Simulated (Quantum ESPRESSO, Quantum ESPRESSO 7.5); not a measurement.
## Complex bands of CsSnBr3 (cubic perovskite type) under compression and tension

Aim: the equilibrium lattice constant of CsSnBr3 (cubic perovskite type), and how gap and tunnelling decay along [001] change around it.

Program: Quantum ESPRESSO 7.5. Level of theory: plane-wave DFT, PBE, GBRV ultrasoft pseudopotentials. Results are calculated unless marked as measured.

## Step 1: The starting structure

It takes space group Pm-3m (No. 221, cubic). Conventional cell: a = 5.617 Å, b = 5.617 Å, c = 5.617 Å, α = 90.00°, β = 90.00°, γ = 90.00°. Nearest to Cs lie 12 Br at 3.97 Å. Nearest to Br lie 2 Sn at 2.81 Å and 4 Cs at 3.97 Å. Nearest to Sn lie 6 Br at 2.81 Å. Farther neighbours and most contacts between anions are not listed.

## Step 2: Ground state, a = 5.617 Å

pwcond needs a cell whose third axis lies along the current and stands perpendicular to the other two.

Input file a0.scf.in:

```
&control
  prefix = 'a0.scf'
  outdir = './out'
  pseudo_dir = './pseudo'
  calculation = 'scf'
  tprnfor = .true.
/
&system
  ibrav = 0
  nat = 5
  ntyp = 3
  ecutwfc = 40
  ecutrho = 200
  occupations = 'fixed'
  nbnd = 26
/
&electrons
  conv_thr = 1e-09
  mixing_beta = 0.6
  electron_maxstep = 120
/
ATOMIC_SPECIES
  Cs  132.9055  cs_pbe_v1.uspp.F.UPF
  Br  79.9040  br_pbe_v1.4.uspp.F.UPF
  Sn  118.7100  sn_pbe_v1.4.uspp.F.UPF
CELL_PARAMETERS angstrom
  5.61700000000000 0.00000000000000 0.00000000000000
  0.00000000000000 5.61700000000000 0.00000000000000
  0.00000000000000 0.00000000000000 5.61700000000000
ATOMIC_POSITIONS crystal
  Cs  0.000000000000 0.000000000000 0.000000000000
  Br  0.500000000000 0.500000000000 0.000000000000
  Sn  0.500000000000 0.500000000000 0.500000000000
  Br  0.500000000000 0.000000000000 0.500000000000
  Br  0.000000000000 0.500000000000 0.500000000000
K_POINTS automatic
  6 6 6 0 0 0
```

The run is started by

```
OMP_NUM_THREADS=1 mpirun -n 4 pw.x -nk 4 -in a0.scf.in > a0.scf.out
```

What it wrote:

```text
Program PWSCF v.7.5 starts
[citation notice left out]

     Parallel version (MPI & OpenMP), running on       4 processor cores
     Number of MPI processes:                 4
     Threads/MPI process:                     1

     MPI processes distributed on     1 nodes
[...]
Current dimensions of program PWSCF are:
     Max number of different atomic species (ntypx) = 10
     Max number of k-points (npk) =  40000
     Max angular momentum in pseudopotentials (lmaxx) =  4
     Message from routine setup:
     using ibrav=0 with symmetry is DISCOURAGED, use correct ibrav instead

     K-points division:     npool     =       4
     Subspace diagonalization in iterative solution of the eigenvalue problem:
     a serial algorithm will be used

     G-vector sticks info
     --------------------
     sticks:   dense  smooth     PW     G-vecs:    dense   smooth      PW
     Sum        1789    1433    421                57243    40747    6451

     Using Slab Decomposition

     bravais-lattice index     =            0
     lattice parameter (alat)  =      10.6146  a.u.
     unit-cell volume          =    1195.9413 (a.u.)^3
     number of atoms/cell      =            5
     number of atomic types    =            3
     number of electrons       =        44.00
     number of Kohn-Sham states=           26
     kinetic-energy cutoff     =      40.0000  Ry
     charge density cutoff     =     200.0000  Ry
     scf convergence threshold =      1.0E-09
     mixing beta               =       0.6000
     number of iterations used =            8  plain     mixing
     Exchange-correlation=  SLA  PW   PBX  PBC
                           (   1   4   3   4   0   0   0)

     celldm(1)=  10.614592  celldm(2)=   0.000000  celldm(3)=   0.000000
     celldm(4)=   0.000000  celldm(5)=   0.000000  celldm(6)=   0.000000

     crystal axes: (cart. coord. in units of alat)
               a(1) = (   1.000000   0.000000   0.000000 )
               a(2) = (   0.000000   1.000000   0.000000 )
               a(3) = (   0.000000   0.000000   1.000000 )

     reciprocal axes: (cart. coord. in units 2 pi/alat)
               b(1) = (  1.000000  0.000000  0.000000 )
               b(2) = (  0.000000  1.000000  0.000000 )
               b(3) = (  0.000000  0.000000  1.000000 )

     PseudoPot. # 1 for Cs read from file:
     ./pseudo/cs_pbe_v1.uspp.F.UPF
     Pseudo is Ultrasoft + core correction, Zval =  9.0
     Generated by new atomic code, or converted to UPF format
     Using radial grid of  905 points,  6 beta functions with:
                l(1) =   0
                l(2) =   0
                l(3) =   1
                l(4) =   1
                l(5) =   2
                l(6) =   2
     Q(r) pseudized with  6 coefficients,  rinner =    1.500   1.500   1.500
                                                       1.500   1.500

     PseudoPot. # 2 for Br read from file:
     ./pseudo/br_pbe_v1.4.uspp.F.UPF
     Pseudo is Ultrasoft + core correction, Zval =  7.0
     Generated by new atomic code, or converted to UPF format
     Using radial grid of  879 points,  6 beta functions with:
                l(1) =   0
                l(2) =   0
                l(3) =   1
                l(4) =   1
                l(5) =   2
                l(6) =   2
     Q(r) pseudized with  8 coefficients,  rinner =    1.100   1.100   1.100
                                                       1.100   1.100

     PseudoPot. # 3 for Sn read from file:
     ./pseudo/sn_pbe_v1.4.uspp.F.UPF
     Pseudo is Ultrasoft + core correction, Zval = 14.0
     Generated by new atomic code, or converted to UPF format
     Using radial grid of  891 points,  6 beta functions with:
                l(1) =   0
                l(2) =   0
                l(3) =   1
                l(4) =   1
                l(5) =   2
                l(6) =   2
     Q(r) pseudized with  8 coefficients,  rinner =    1.350   1.350   1.350
                                                       1.350   1.350

     atomic species   valence    mass     pseudopotential
     Cs                9.00   132.90550     Cs( 1.00)
     Br                7.00    79.90400     Br( 1.00)
     Sn               14.00   118.71000     Sn( 1.00)

     48 Sym. Ops., with inversion, found

   Cartesian axes

     site n.     atom                  positions (alat units)
         1        Cs     tau(   1) = (   0.0000000   0.0000000   0.0000000  )
         2        Br     tau(   2) = (   0.5000000   0.5000000   0.0000000  )
         3        Sn     tau(   3) = (   0.5000000   0.5000000   0.5000000  )
         4        Br     tau(   4) = (   0.5000000   0.0000000   0.5000000  )
         5        Br     tau(   5) = (   0.0000000   0.5000000   0.5000000  )

     number of k points=    20
                       cart. coord. in units 2pi/alat
        k(    1) = (   0.0000000   0.0000000   0.0000000), wk =   0.0092593
        k(    2) = (   0.0000000   0.0000000   0.1666667), wk =   0.0555556
        k(    3) = (   0.0000000   0.0000000   0.3333333), wk =   0.0555556
        k(    4) = (   0.0000000   0.0000000  -0.5000000), wk =   0.0277778
        k(    5) = (   0.0000000   0.1666667   0.1666667), wk =   0.1111111
        k(    6) = (   0.0000000   0.1666667   0.3333333), wk =   0.2222222
        k(    7) = (   0.0000000   0.1666667  -0.5000000), wk =   0.1111111
        k(    8) = (   0.0000000   0.3333333   0.3333333), wk =   0.1111111
        k(    9) = (   0.0000000   0.3333333  -0.5000000), wk =   0.1111111
        k(   10) = (   0.0000000  -0.5000000  -0.5000000), wk =   0.0277778
[...]
k(   20) = (  -0.5000000  -0.5000000  -0.5000000), wk =   0.0092593

     Dense  grid:    57243 G-vectors     FFT dimensions: (  48,  48,  48)

     Smooth grid:    40747 G-vectors     FFT dimensions: (  45,  45,  45)

     Estimated max dynamical RAM per process >      99.94 MB

     Estimated total dynamical RAM >     357.83 MB

     Initial potential from superposition of free atoms

     starting charge      42.9605, renormalised to      44.0000
     Starting wfcs are   34 randomized atomic wfcs

     total cpu time spent up to now is        1.3 secs

     per-process dynamical memory:    54.6 Mb

     Self-consistent Calculation

     iteration #  1     ecut=    40.00 Ry     beta= 0.60
     Davidson diagonalization with overlap
     ethr =  1.00E-02,  avg # of iterations =  3.0

     Threshold (ethr) on eigenvalues was too large:
     Diagonalizing with lowered threshold

     Davidson diagonalization with overlap
     ethr =  4.16E-04,  avg # of iterations =  3.1

     total cpu time spent up to now is        2.8 secs

     total energy              =    -363.21848614 Ry
     estimated scf accuracy    <       0.18965834 Ry

     iteration #  2     ecut=    40.00 Ry     beta= 0.60
[...]
total energy              =    -363.27648841 Ry
     estimated scf accuracy    <       0.01932941 Ry

     iteration #  3     ecut=    40.00 Ry     beta= 0.60
[...]
total energy              =    -363.27941209 Ry
     estimated scf accuracy    <       0.00104004 Ry

     iteration #  4     ecut=    40.00 Ry     beta= 0.60
[...]
c_bands:  1 eigenvalues not converged
[...]
total energy              =    -363.27956664 Ry
     estimated scf accuracy    <       0.00009940 Ry

     iteration #  5     ecut=    40.00 Ry     beta= 0.60
[...]
total energy              =    -363.27958233 Ry
     estimated scf accuracy    <       0.00000245 Ry

     iteration #  6     ecut=    40.00 Ry     beta= 0.60
[...]
total energy              =    -363.27958629 Ry
     estimated scf accuracy    <       0.00000037 Ry

     iteration #  7     ecut=    40.00 Ry     beta= 0.60
[...]
total energy              =    -363.27958646 Ry
     estimated scf accuracy    <       0.00000005 Ry

     iteration #  8     ecut=    40.00 Ry     beta= 0.60
[...]
total energy              =    -363.27958648 Ry
     estimated scf accuracy    <          4.0E-09 Ry

     iteration #  9     ecut=    40.00 Ry     beta= 0.60
[...]
End of self-consistent calculation

          k = 0.0000 0.0000 0.0000 (  5137 PWs)   bands (ev):

   -16.5576 -16.3358 -16.3358 -16.2801 -16.2801 -16.2801 -10.4227  -9.6787
    -9.6787  -3.3936  -3.3936  -3.3936  -0.3130  -0.0856  -0.0856  -0.0856
     2.4118   2.4118   2.4118   2.6175   2.6175   2.6175   7.9575   8.7442
     8.7442   9.4114

          k = 0.0000 0.0000 0.1667 (  5117 PWs)   bands (ev):

   -16.5569 -16.3358 -16.3328 -16.2802 -16.2802 -16.2801 -10.3878  -9.7314
    -9.6779  -3.3866  -3.3866  -3.3837  -1.1025  -0.0634  -0.0634   0.8903
     2.3641   2.3659   2.3659   2.5683   2.5683   2.6652   8.2839   8.9523
     9.0007   9.5219

          k = 0.0000 0.0000 0.3333 (  5122 PWs)   bands (ev):

   -16.5556 -16.3358 -16.3266 -16.2804 -16.2804 -16.2801 -10.2938  -9.8608
    -9.6762  -3.3725  -3.3725  -3.3652  -1.6534  -0.0168  -0.0168   1.5482
     2.2669   2.2669   2.2733   2.4797   2.4797   3.2535   8.5521   9.0503
     9.5265   9.6084

          k = 0.0000 0.0000-0.5000 (  5078 PWs)   bands (ev):

   -16.5550 -16.3358 -16.3236 -16.2805 -16.2805 -16.2801 -10.2153  -9.9570
    -9.6753  -3.3653  -3.3653  -3.3567  -1.8370   0.0078   0.0078   1.6304
     2.2144   2.2144   2.2299   2.4393   2.4393   3.9562   7.4867   9.5005
     9.9970  10.1049

          k = 0.0000 0.1667 0.1667 (  5119 PWs)   bands (ev):

   -16.5563 -16.3343 -16.3312 -16.2803 -16.2802 -16.2802 -10.3538  -9.7524
    -9.7054  -3.3933  -3.3801  -3.3695  -1.5454  -0.0367   0.3082   1.1366
     2.1780   2.3249   2.4412   2.5096   2.6504   2.7076   8.5541   9.1250
     9.1815   9.8567

          k = 0.0000 0.1667 0.3333 (  5115 PWs)   bands (ev):

   -16.5551 -16.3337 -16.3256 -16.2805 -16.2804 -16.2802 -10.2617  -9.8644
    -9.7144  -3.3866  -3.3670  -3.3623  -2.0232   0.0200   0.5285   1.4956
     2.0544   2.2338   2.4028   2.4313   2.6127   3.3794   8.4100   9.2349
     9.5775   9.7307

[...]
highest occupied, lowest unoccupied level (ev):     6.2913    6.2913

!    total energy              =    -363.27958648 Ry
     estimated scf accuracy    <          7.4E-11 Ry

     The total energy is the sum of the following terms:
     one-electron contribution =    -115.28335076 Ry
     hartree contribution      =      78.41536798 Ry
     xc contribution           =    -151.84392151 Ry
     ewald contribution        =    -174.56768219 Ry

     convergence has been achieved in   9 iterations

     Forces acting on atoms (cartesian axes, Ry/au):

     atom    1 type  1   force =     0.00000000    0.00000000    0.00000000
     atom    2 type  2   force =     0.00000000    0.00000000    0.00000000
     atom    3 type  3   force =     0.00000000    0.00000000    0.00000000
     atom    4 type  2   force =     0.00000000    0.00000000    0.00000000
     atom    5 type  2   force =     0.00000000    0.00000000    0.00000000

     Total force =     0.000000     Total SCF correction =     0.000000

[...]
=------------------------------------------------------------------------------=
   JOB DONE.
=------------------------------------------------------------------------------=
```

Wall time 12 s (4 MPI ranks of Intel Xeon 6975P-C (Granite Rapids), shared host); peak memory 0.44 GiB.

The run finished, but its numbers are not taken as the system's. The fault: fixed occupations without a gap.

(Part 1 of 4 ends here.)

[Logs are printed without paths, hosts, clocks, repeated set-up lines and the standing remarks that a program may print on its own settings, such as how far it seeks lower states.]

[Hosts, paths, dates, database ids (printed as entryN), source tags and the programs' standing remarks are cut or masked in the printed files.]

[Maps of the electrostatic potential energy from the unnamed code leave out the sawtooth potential of an applied field or a dipole correction, so their vacuum need not be flat; planar profiles and work functions include it.]
